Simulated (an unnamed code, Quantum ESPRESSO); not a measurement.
Computed results, one entry a study.

### Complex bands of CsBr, caesium chloride type, lattice constant set to 4.205 Å

It takes space group Pm-3m (No. 221, cubic). Conventional cell: a = 4.205 Å, b = 4.205 Å, c = 4.205 Å, α = 90.00°, β = 90.00°, γ = 90.00°. Nearest to Cs lie 8 Br at 3.64 Å. Br has 8 Cs at 3.64 Å nearest. Farther neighbours and most contacts between anions are not listed.

```yaml
method: plane-wave DFT, PBE, GBRV ultrasoft pseudopotentials (and 2 further levels or steps)
program: Quantum ESPRESSO 7.5 and the unnamed code
settings_of_one_run: cutoff 40 Ry, fixed occupations, nbnd 12, SCF threshold 1.00e-9 Ry, gbrv-pbe-1.5 potentials, 6×6×6 k-mesh
notes: The structure was built from a prototype and need not be the compound’s stable phase. A semilocal gap is too small, often by a third to a half and by more in narrow-gap crystals, so real barriers decay faster. Spin-orbit coupling is left out; depending on the atoms that carry the levels of interest, it can split and shift them by tens to hundreds of meV.
gap_on_the_scf_mesh: 4.75 eV
smallest_kappa_at_mid_gap_among_the_four_k_points_at_the_zone_centre: 0.313 Å⁻¹
peak_of_the_smallest_kappa_in_the_stop_band_at_the_zone_centre: 0.314 Å⁻¹
peak_of_the_smallest_kappa_in_the_stop_band_at_1_over_2_0: 0.520 Å⁻¹
peak_of_the_smallest_kappa_in_the_stop_band_at_1_over_2_1_over_2: 0.346 Å⁻¹
peak_of_the_smallest_kappa_in_the_stop_band_at_1_over_4_0: 0.435 Å⁻¹
energy_of_the_peak_at_the_zone_centre_over_the_highest_filled_level: 2.07 eV
peak_at_the_zone_centre_by_dft: 0.314 Å⁻¹
```

With a gap of 4.75 eV on the mesh, the smallest κ at mid-gap among the four k points, at the zone centre is 0.313 Å⁻¹ (PBE, GBRV ultrasoft). For a barrier with the Fermi level at mid-gap the slowest state found, at the zone centre, loses a factor of ten in probability every 3.7 Å or so.

Wall times in the study that this comes from, which may hold more runs than are used here (PBE, CsBr, 2 atoms):

| program | run | k-mesh | cutoff | hardware | runs | wall time |
| --- | --- | --- | --- | --- | --- | --- |
| unnamed code | SCF and transmission | 6×6×6 | 420 eV | 2 threads of Arm Neoverse N1, overloaded host | 1 | 70 s |

Each time is that of one step. Some steps read the files of earlier runs, which need not all be listed here.

[Logs are printed without paths, hosts, clocks, repeated set-up lines and the standing remarks that a program may print on its own settings, such as how far it seeks lower states.]

[Hosts, paths, dates, database ids (printed as entryN), source tags and the programs' standing remarks are cut or masked in the printed files.]

[Maps of the electrostatic potential energy from the unnamed code leave out the sawtooth potential of an applied field or a dipole correction, so their vacuum need not be flat; planar profiles and work functions include it.]
